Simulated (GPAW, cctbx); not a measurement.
# Reading charge transfer from structure factors

Ca3BiN, Pm-3m (no. 221), a = 4.9161 Å, b = 4.9161 Å, c = 4.9161 Å, α = 90.00°, β = 90.00°, γ = 90.00°.

| atom | mult. | x | y | z |
| --- | --- | --- | --- | --- |
| Bi1 | 1 | 0 | 0 | 0 |
| Ca1 | 3 | 0 | 1/2 | 1/2 |
| N1 | 1 | 1/2 | 1/2 | 1/2 |

The structure was built from the perovskite structure type, with a starting volume within about 10 % of a database entry's, and then relaxed; it need not be the stable form.

Absolute values of the static structure factors of the conventional cell from DFT (PBE, GPAW) against free spherical atoms, in electrons:

```
hkl  d (Å)  free atoms  crystal
010  4.916       54.80    54.34
011  3.476       64.36    64.91
111  2.838      112.14   111.97
020  2.458      117.02   117.34
021  2.199       50.28    49.93
121  2.007       57.10    56.94
022  1.738      102.72   102.74
122  1.639       47.28    47.31
030  1.639       47.28    47.35
031  1.555       52.64    52.55
```

**Question.** Which way does charge move, and which reflections show it best?

Project each element's phase sum on the total phase. |F| rises if density moves to atoms that scatter in phase and falls if it moves to atoms that scatter against it; the rule is for low angles, since changes of shape take over beyond. Where all elements are in phase the terms compete, and the compactness of the donor's and the acceptor's density matters too.

| hkl | Bi in phase | Ca in phase | N in phase | change (e) | (%) |
| --- | --- | --- | --- | --- | --- |
| 010 | +1.0 | -1.0 | -1.0 | -0.46 | -0.8 |
| 011 | +1.0 | -1.0 | +1.0 | +0.55 | +0.9 |
| 111 | +1.0 | +3.0 | -1.0 | -0.17 | -0.2 |
| 020 | +1.0 | +3.0 | +1.0 | +0.32 | +0.3 |
| 021 | +1.0 | -1.0 | -1.0 | -0.35 | -0.7 |
| 121 | +1.0 | -1.0 | +1.0 | -0.16 | -0.3 |
| 022 | +1.0 | +3.0 | +1.0 | +0.02 | 0.0 |
| 122 | +1.0 | -1.0 | -1.0 | +0.04 | +0.1 |

Low-angle reflections that set elements apart and change by more than 0.05 e: 010, 011, 111, 021 and 121. The signs fit a gain of density on Bi and N and a loss on Ca, apart from 121. The best witness is 011, +0.9 %, where N enters with +1.0. The real-space density agrees: Voronoi charges Bi -0.20, Ca +0.29, N -0.66 e. The shortest bond, Ca–N, has Δρ = +0.05 e/Å³ at its midpoint, which with the charge transfer marks a mainly ionic contact.

Measured cost of the runs behind these results (Ca3BiN), on shared hosts:

| program | run | level | atoms | k-mesh | cutoff | hardware | wall time |
| --- | --- | --- | --- | --- | --- | --- | --- |
| GPAW | relaxation | PBE | 5 | 4×4×4 | 900 eV | 4 MPI ranks of AMD EPYC 7B13 (Zen 3) | 31 s |
| GPAW | SCF and density | PBE | 5 | 5×5×5 | 550 eV | 4 MPI ranks of AMD EPYC 7B13 (Zen 3) | 11 s |
| cctbx | structure factors | – | – | – | – | 1 thread of AMD EPYC 7B13 (Zen 3) | 0.65 s |

Each time is that of one step. Some steps read the files of earlier runs, which need not all be listed here.

[Outputs are excerpts: Python notices, other lines and further rows are left out; steps that failed or that the build refused (PBEsol, TPSS) are not shown.]

[Logs are printed without paths, hosts, clocks, repeated set-up lines and the standing remarks that a program may print on its own settings, such as how far it seeks lower states.]
